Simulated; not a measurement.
**Vibrations at V_B-H1 in BP (F-43m)**

Which modes are local to V_B-H1 in BP (F-43m), and how do they shift with mass?

Calculated with an electronic-structure code; plane-wave PAW DFT, r2SCAN; finite-displacement force constants among the atoms nearest to a defect, the others at rest.

### Step 1. The structure

The cell holds 64 atoms: 31 B, 32 P and 1 H. Its edges and angles: a = 9.073 Å, b = 9.073 Å, c = 9.073 Å, α = 90.0°, β = 90.0°, γ = 90.0°. It derives from BP (space group F-43m). Nearest the centre at fractional (0.500, 0.500, 0.500): H64 at 0.74 Å, P46 at 2.06 Å, P31 at 2.07 Å, P53 at 2.07 Å, P8 at 2.12 Å, B42 at 3.20 Å, B44 at 3.20 Å, B27 at 3.21 Å.

The cell's shortest repeat is 9.1 Å.

### Step 2. Vibrational modes, charge 0, moment 2

Displacing only the atoms next to the defect is far cheaper than the whole cell and serves for modes that stay there; each atom costs up to six self-consistent solves.

The 5 atoms nearest to the defect's starting centre are displaced in turn, the others stay at rest.

The input, phon.q0_M2/input.yaml:

```yaml
crystal:
  lattice:
    - [9.07280782, 0.0, 0.0]
    - [0.0, 0.0, -9.07280782]
    - [0.0, 9.07280782, 0.0]
  atoms:
    - { symbol: B, position: [0.00046934941, 0.00101145286, 0.00033113054] }
    - { symbol: B, position: [-0.00032571224, 0.25090258895, 0.25022065233] }
    - { symbol: B, position: [0.25036702672, 0.00022789553, 0.25022590137] }
    - { symbol: B, position: [0.25036033755, 0.25092359763, -0.00047827925] }
    - { symbol: P, position: [0.12391157589, 0.12445525524, 0.37499948744] }
    - { symbol: P, position: [0.12390201183, 0.37568472587, 0.12375889377] }
    - { symbol: P, position: [0.37513055929, 0.12445508431, 0.12374933174] }
    - { symbol: P, position: [0.36474134049, 0.36527837712, 0.36457491656] }
    - { symbol: B, position: [0.00059460493, 0.00113459396, 0.50057506099] }
    - { symbol: B, position: [0.00041767522, 0.25165836309, 0.75037350561] }
    - { symbol: B, position: [0.2511274452, 0.0009700651, 0.75038469846] }
    - { symbol: B, position: [0.24740312774, 0.24795977243, 0.50000051687] }
    - { symbol: P, position: [0.12563322881, 0.12618287873, 0.87493746547] }
    - { symbol: P, position: [0.1257720472, 0.3765458603, 0.62482843638] }
    - { symbol: P, position: [0.37599426108, 0.12632159782, 0.62482133954] }
    - { symbol: P, position: [0.37576626421, 0.37631416115, 0.87518381762] }
    - { symbol: B, position: [0.0005802491, 0.50124172687, 0.0004411702] }
    - { symbol: B, position: [0.00042177673, 0.7510605233, 0.2509701335] }
    - { symbol: B, position: [0.24739912802, 0.50068302485, 0.2472441576] }
    - { symbol: B, position: [0.25111739155, 0.75107275153, 0.00028098228] }
    - { symbol: P, position: [0.12577558394, 0.62551434706, 0.3758467366] }
    - { symbol: P, position: [0.12563916762, 0.87563047298, 0.1255014247] }
    - { symbol: P, position: [0.37599126094, 0.62551057794, 0.12561576715] }
    - { symbol: P, position: [0.37576705102, 0.87589062892, 0.37561728854] }
    - { symbol: B, position: [0.00033037945, 0.50112475545, 0.50043314403] }
    - { symbol: B, position: [0.00076127313, 0.75104763602, 0.7503649222] }
    - { symbol: B, position: [0.25076094165, 0.5010046679, 0.75042349031] }
    - { symbol: B, position: [0.25074808032, 0.75113317831, 0.50030210585] }
    - { symbol: P, position: [0.12563178872, 0.62645060665, 0.87586273191] }
    - { symbol: P, position: [0.12564111498, 0.87654642911, 0.62576876658] }
    - { symbol: P, position: [0.37153435457, 0.63346122604, 0.63275510233] }
    - { symbol: P, position: [0.3765121203, 0.87742662617, 0.87674034951] }
    - { symbol: B, position: [0.50069666255, 0.00112457185, 0.00045019778] }
    - { symbol: B, position: [0.50013498307, 0.24792996019, 0.24724019545] }
    - { symbol: B, position: [0.75052799198, 0.00097449408, 0.25098683013] }
    - { symbol: B, position: [0.75051748944, 0.25167392623, 0.00028715633] }
    - { symbol: P, position: [0.62496833325, 0.12632056471, 0.37585064581] }
    - { symbol: P, position: [0.62496430594, 0.3765408266, 0.12562782399] }
    - { symbol: P, position: [0.87507993371, 0.12618224582, 0.12549241425] }
    - { symbol: P, position: [0.87534454827, 0.37630657549, 0.37561648388] }
    - { symbol: B, position: [0.50058340824, 0.0008739615, 0.50044114455] }
    - { symbol: B, position: [0.50045019157, 0.25129761345, 0.75042858212] }
    - { symbol: B, position: [0.75051100543, 0.00131283227, 0.75037380166] }
    - { symbol: B, position: [0.75056847394, 0.25131469669, 0.50031385411] }
    - { symbol: P, position: [0.62590297532, 0.12617867031, 0.87586514186] }
    - { symbol: P, position: [0.63291337257, 0.37208266594, 0.63278074069] }
    - { symbol: P, position: [0.87599102088, 0.1261863789, 0.62575061745] }
    - { symbol: P, position: [0.8768830413, 0.37704762423, 0.87673808884] }
    - { symbol: B, position: [0.50058276869, 0.50112380766, 0.00017221569] }
    - { symbol: B, position: [0.50045460085, 0.75111240836, 0.25061529417] }
    - { symbol: B, position: [0.75057712765, 0.50100711693, 0.25061787207] }
    - { symbol: B, position: [0.75049971666, 0.751060565, 0.00061790983] }
    - { symbol: P, position: [0.63294476086, 0.63348755557, 0.37137783229] }
    - { symbol: P, position: [0.62590339215, 0.87654827438, 0.12550220807] }
    - { symbol: P, position: [0.87599858004, 0.62644873339, 0.12548204132] }
    - { symbol: P, position: [0.87689394453, 0.8774296015, 0.37636264371] }
    - { symbol: B, position: [0.50036675377, 0.7526548721, 0.751970908] }
    - { symbol: B, position: [0.75212504486, 0.50092213226, 0.75198310273] }
    - { symbol: B, position: [0.75212112057, 0.75268070696, 0.50024585377] }
    - { symbol: P, position: [0.62571107622, 0.62626183249, 0.87569314939] }
    - { symbol: P, position: [0.62570811882, 0.87639120814, 0.62558330169] }
    - { symbol: P, position: [0.87583851329, 0.62625492517, 0.62557012936] }
    - { symbol: P, position: [0.87569221005, 0.87623496608, 0.87554543461] }
    - { symbol: H, position: [0.45266489296, 0.45319057787, 0.45242939043] }
  host:
    repeats: [2, 2, 2]
    atoms:
      - { symbol: B, position: [0.0, 0.0, 0.0] }
      - { symbol: B, position: [0.0, 0.5, 0.5] }
      # ... 6 more atoms of the perfect host
basis:
  ecutwfc: 500
  xc_grid: 2
hamiltonian:
  xc: r2scan
kpoints:
  mp_grid: { grid: [1, 1, 1] }
magnetization:
  spin_polarized: true
  initial_magnetization: 2
  spin_locking: { lock_magnetization: hard }
scf:
  occupations: { method: fermi_dirac, width: 0.01 }
  max_iter: 80
output: {}
checkpoint:
  read: "../q0_M2.relax_smeared.run"
  write: "../phon.q0_M2.run"
  compress: false
  write_wavefunctions: false
  write_every: 100000
phonons:
  supercell: [1, 1, 1]
  displaced_sites: [7, 30, 45, 52, 63]
```

Run with:

```
$ dft run input.yaml --threads 4 --pin off --max-ram 7536MiB --backend cpu --events-out ev --progress --plain --runs-dir out
```

Numbers of over 12 decimals in the logs are rounded to 6 here.

What it wrote:

```text
[... repeated set-up lines and file paths are left out, and long positions are rounded to six places ...]
Warning: basis.xc_grid 2: finite-displacement phonons take 5 at the least, and a number is run as typed, so the frequencies can be off [figures from the program's tests cut]
Warning: This run holds its total moment fixed (magnetization.spin_locking.lock_magnetization: hard) and mixes its density by anderson or broyden (scf.mixing.algorithm, typed or taken by auto). [...]
Engine: dft, aarch64-unknown-linux-gnu
Pseudopotentials: kind: paw
Pseudopotential: B, paw, valence charge 3, recommended cutoff 500 eV (meta_gga), B.paw
Pseudopotential: P, paw, valence charge 5, recommended cutoff 500 eV (meta_gga), P.paw
Pseudopotential: H, paw, valence charge 1, recommended cutoff 500 eV (meta_gga), H.paw
Functional definition: r2SCAN
  parameter k0 = 0.174
  parameter k1 = 0.065
  parameter a1 = 4.9479
  exchange = r2scan_x(k0 = k0, k1 = k1, a1 = a1)
  correlation = r2scan_c
Crystal: 64 atoms, lattice volume = 746.836 Å³
Basis set: ecut = 500 eV, 18949 PW (Γ), exchange–correlation on 144×144×144 points (8 copies of the dense FFT grid, shifted against one another)
Bands: 192, of which v1, the nominal top of the filled ones, is band 127 counted from 1 (126 counted from 0)
Symmetry: 1 space group operations
k-points: 1
Non-local potential: B, projectors of the file, l = 0: 2, l = 1: 2, l = 2: 1
Non-local potential: P, projectors of the file, l = 0: 2, l = 1: 2, l = 2: 2
Non-local potential: H, projectors of the file, l = 0: 2, l = 1: 1
PAW form: soft (Blöchl's): semilocal exchange-correlation on the pseudo side does not see the compensation charge
PAW frozen core: B, regenerated for the run's functional (the file was generated under x = pbe(κ = 0.804, μ = 0.219515), c = pbe(β = 0.066725))
PAW frozen core: P, regenerated for the run's functional (the file was generated under x = pbe(κ = 0.804, μ = 0.219515), c = pbe(β = 0.066725))
PAW one-centre angular grid: B, 302 points (default); XC on 160 Gauss nodes
PAW one-centre angular grid: P, 302 points (default); XC on 160 Gauss nodes
PAW one-centre angular grid: H, 302 points (default); XC on 160 Gauss nodes
Initial density: read from a saved state, or passed on in memory by an earlier SCF of this step, an earlier step, the calling program or the single point that the run made first
Stability of the state it starts from, as read at its close in the collinear treatment: not read, because the mixer in use, unlike msr1, does not test its closes by its own steps (another_mixer); its run was given moments
Starting moments: Σ|m| = 2 μB on 64 of 64 sites; this step starts from the density that it was given
Initial wavefunctions: those read from a saved state, or passed on in memory by an earlier step or the calling program
Functional: x = r2scan, c = r2scan; τ floored in thin density (d = 2e-4 eV/Å³)
iter 1 solved again at ethr=2.45e-12 eV; its pass at ethr=3.10e-3 eV (dr2=6.22e-9 eV) is discarded
SCF iter   1: F=—  HF=-29183.364826 eV  |F-HF|=—  |Δ(HF+E_count)|=         —  Δρ=5.33e-7 (↑5.29e-7 ↓5.33e-7)  dr2=6.18e-9  dr2_τ=4.47e-11  dr2_m=1.86e-12  M=2.000 μB ∫|m|=2.266 μB  β_m=1.20  ethr=2.45e-12  ⟨swp⟩=4.0  Hψ=1356  notcnv=0
preconditioner: auto → Resta (q_TF=auto, 2.279 Å⁻¹)  ε∞=4.6  [insulator: Δε(μ)=0.998 eV  Ē_g=11.423 eV  σ=0.010 eV  W_gap=1.00  n_scr=146 (ndim 8)  ℏωp=21.7 eV  f_vac=0.000  D(μ)=0.00/eV (n_scr^D=0)  ε∞_Penn≈4.6]
spin=Collinear: Resta preconditioning applied to the charge; magnetization (m = ρ↑ − ρ↓) channel mixes plain (no charge-response kernel on spin).
SCF iter   2: F=—  HF=-29183.364826 eV  |F-HF|=—  |Δ(HF+E_count)|=   1.68e-9  Δρ=4.06e-7 (↑4.04e-7 ↓4.06e-7)  dr2=3.49e-9  dr2_τ=2.63e-11  dr2_m=5.67e-13  M=2.000 μB ∫|m|=2.266 μB  β_m=1.20  ethr=2.43e-12  ⟨swp⟩=1.5  Hψ=385  notcnv=0  κ⁻¹=1.0e0(r=1)
[...]
SCF 28 converged in 5 iterations: F = -29183.364774 eV  dr2 = 2.84e-12
[...]
SCF 29 converged in 11 iterations: F = -29183.364776 eV  dr2 = 2.38e-12
[...]
SCF 30 converged in 5 iterations: F = -29183.364773 eV  dr2 = 1.86e-12
[...]
SCF 31 converged in 11 iterations: F = -29183.364772 eV  dr2 = 1.85e-12
[...]
SCF 32 converged in 5 iterations: F = -29183.364768 eV  dr2 = 2.54e-12
SCF converged after 2 iterations
Stability not checked: this state was not tested for a lower state beside it, because the mixer in use, unlike msr1, does not test its closes by its own steps (another_mixer; see scf.mixing.algorithm and scf.lower_state_search)
Magnetization: 2.0000 μB (128.0000 up, 126.0000 down)
Absolute magnetization: 2.2724 μB (∫|ρ↑−ρ↓|, with the PAW one-centre terms)
Spin contamination: 0.0124 ħ² per cell (⟨S²⟩ above its minimum at these occupations)
Per-site moments (μB) at R_I (Å): [(0.00739652, 0.808855), (0.00434004, 0.808214), (0.00434032, 0.808229), [... 61 left out ...]
Free energy (F): -29183.364826 eV
Harris-Foulkes:  -29183.364826 eV  (|F-HF|=0.00e0)
Internal energy: -29183.364826 eV  (E = F + TS)
E sigma→0 (E₀):  -29183.364826 eV
Fermi energy:    9.911006 (↑ 10.137630, ↓ 9.721156) eV
--- Per-component energies (eV) ---
  E_band       = 594.960388
  E_kinetic    = 3879.377896
  E_local      = -2234.638479  (includes V_loc(G=0)·N_el)
  E_nonlocal   = 1402.496134
  E_hartree    = 582.428084
  E_xc         = -2895.746710
  E_vxc        = -3435.446349  (∫ρ·V_xc dr)
  E_paw        = -20908.043224  (= ΣΔE_a)
  E_vpaw       = -338.378177  (= ΣTr[D̂ρ^β])
  E_aug_tail   = -0.000486  (compensation charges beyond the density's cutoff)
  E_vtau       = 156.693682  (kinetic-family band-sum trace: ∫τ·v_τ [+ j·A + Jᵃ·Aᵃ] dr)
  E_ewald      = -9005.759388
  E_core_change = -3.478653  (= ΣΔE_core)
  E_smearing   = -0.000000  (= −TS)
  E_closure    = -0.000000  (closes the sum)
  Σ components = -29183.364826   (vs F -29183.364826, Δ=0.00e0)
--- Forces (eV/Å), atoms counted from 1 ---
  atom   1  B      0.00032143    -0.00041274    -0.00064504
  atom   2  B     -0.00016821    -0.00006979    -0.00079315
  [... 5 atoms left out ...]
  atom   8  P     -0.00003891     0.00043400    -0.00051680
  [... 18 atoms left out ...]
  atom  27  B     -0.00042521     0.00084269    -0.00112948
  atom  28  B      0.00152078     0.00076725     0.00071481
  [... 2 atoms left out ...]
  atom  31  P     -0.00118683     0.00033702    -0.00015533
  [... 10 atoms left out ...]
  atom  42  B      0.00137447     0.00064748    -0.00052560
  [... 1 atom left out ...]
  atom  44  B      0.00007736    -0.00097303     0.00014320
  [... 1 atom left out ...]
  atom  46  P      0.00034145     0.00024138     0.00077744
  [... 4 atoms left out ...]
  atom  51  B      0.00034386    -0.00090514     0.00071833
  [... 1 atom left out ...]
  atom  53  P     -0.00153791     0.00066393     0.00074668
  [... 10 atoms left out ...]
  atom  64  H     -0.00007896     0.00026394     0.00019256
  max |Σ_I F_I| component: 5.80e-3 eV/Å
--- Band table (eV) ---
  k-point 0 ↑: bands = ["-7.1419", "-5.6810", "-5.6295", "-5.6295", [... 184 left out ...] "16.0929", "16.1765", "16.1767", "16.3031"]
  k-point 0 ↓: bands = ["-7.1122", "-5.6669", "-5.6046", "-5.6045", [... 184 left out ...] "16.1240", "16.2492", "16.2493", "16.3369"]
--- Phonons: 30 displaced members + reference (amplitude 0.0025 Å, Σ member SCF iterations 234) ---
  symmetry images taken by strict's conditions (phonons.symmetry_images: auto; settled by no image being taken that strict refuses)
  force constants formed among 5 of 64 sites (P 7, P 30, P 45, P 52, H 63); the other 59 at rest. The modes move the named sites alone.
  the frequencies, the zero-point energy and the sums are of the block with the acoustic sum rule laid on its rows. Row sums over every site: 1.2e-1 eV/Å² at the most
  transpose residual: 1.4e-4 eV/Å²
  largest component of a force at the reference: 1.5e-3 eV/Å on a named site, 1.7e-3 eV/Å on a site at rest
  frequencies among the named sites at Γ of the cell (cm⁻¹): 250.05 250.12 268.49 356.33 418.54 418.60 430.46 432.62 432.68 449.24 449.27 449.93 734.24 734.46 2537.47
  unstable modes among the named sites: 0
  frequencies as built, with no sum rule (cm⁻¹): 250.41 251.34 269.24 356.42 418.60 418.65 430.27 432.36 432.68 449.36 449.66 450.28 734.14 734.32 2537.44
  zero-point energy: 0.533907 eV/cell   skipped modes (ω ≤ 0): 0
  not written: the harmonic force-constant file, the file of eigenvectors (these modes' are written with the force constants), the density of states and the dispersion, which are of every site
```

Elapsed: 6.7 min, on 4 threads of Arm Neoverse V2, shared host; peak memory 1.7 GiB; 26 min of CPU time.

In the SCF lines HF is the Harris–Foulkes energy and dr2 the Hartree energy of the density residual, in eV; the loop may stop once dr2 is under the threshold and the program's other checks hold. Hψ counts applications of the Hamiltonian.

Frequencies (cm⁻¹): 250, 250, 268, 356, 419, 419, 430, 433, 433, 449, 449, 450, 734, 734, 2537.

The highest modes, neighbours within 0.3 cm⁻¹ together, with the atoms that hold the largest share of the mass-weighted motion:

| mode (cm⁻¹) | modes | mostly on | share |
| --- | --- | --- | --- |
| 2537 | 1 | H64 | 0.97 |
| 734 | 2 | H64 | 0.92 |
| 450 | 1 | 3 P atoms | 0.99 |
| 449 | 2 | 4 P atoms | 0.99 |
| 433 | 2 | 4 P atoms | 1.00 |
| 430 | 1 | 3 P atoms | 1.00 |
| 419 | 2 | P8 | 0.75 |
| 356 | 1 | P8 | 0.92 |

Displacements in the mode at 2537 cm⁻¹, the longest set to 1:

| atom | x | y | z |
| --- | --- | --- | --- |
| H64 | -0.58 | -0.58 | 0.58 |
| P8 | 0.02 | 0.02 | -0.02 |

The same force constants with one atom's mass changed (harmonic; one of equivalent atoms and modes; a selection: the three modes with most weight on each atom were tried, and rows pass where the shift fits the atom's share). 0.113 u is the muon, whose zero-point motion makes the harmonic value poor.

| atom | mass (u) | new mass (u) | mode (cm⁻¹) | with the new mass (cm⁻¹) | old over new |
| --- | --- | --- | --- | --- | --- |
| H64 | 1.008 | 0.113 | 2538 | 7464 | 0.340 |
| H64 | 1.008 | 2.014 | 2538 | 1823 | 1.392 |
| H64 | 1.008 | 2.014 | 734 | 552 | 1.331 |
| H64 | 1.008 | 3.016 | 2538 | 1512 | 1.678 |

### Step 3. What came out

```json
{
  "atoms displaced": "5",
  "highest modes": "2537, 734 (2 modes), 450, 449 (2 modes) cm⁻¹",
  "highest mode lies on": "H64, share 0.97"
}
```

In words: The highest mode among the displaced atoms lies at 2537 cm⁻¹, with a share of 0.97 on H64. More than 3 % above the host's highest zone-centre mode (807 cm⁻¹, from a linear-response run of the host's unit cell, which may be at another functional or a lower cutoff, so it is good to some per cent) lie 2537 cm⁻¹ (H64). A mode above the host's spectrum can't spread into the crystal, and holding atoms can only lower the highest mode, so that one is local unless the host has higher modes off the zone centre. In the relaxed cell the nearest neighbours of H64 are P8 at 1.38 Å, P53 at 2.43 Å and P46 at 2.43 Å. Deuterium moves the 2538 cm⁻¹ mode to 1823 cm⁻¹, a ratio of 1.392 against √2 = 1.414 for a hydrogen on a fixed wall. These values are harmonic: anharmonicity lowers a free stretch of hydrogen by some per cent, and for hydrogen in a short hydrogen bond or a bridge it is much larger. Limits: harmonic modes at zero temperature, the far atoms held, one cell of 64 atoms sampled at the zone centre, and r2SCAN's own bond lengths, which move frequencies by a few per cent. The run warns that the grid of the exchange–correlation energy is coarse for finite displacements.

[Logs are printed without paths, hosts, clocks, repeated set-up lines and the standing remarks that a program may print on its own settings, such as how far it seeks lower states.]

[Hosts, paths, dates, database ids (printed as entryN), source tags and the programs' standing remarks are cut or masked in the printed files.]

[For some hosts the program warned that the k-mesh of the response run may be too coarse for force constants and the static dielectric constant; such warnings are not shown here.]
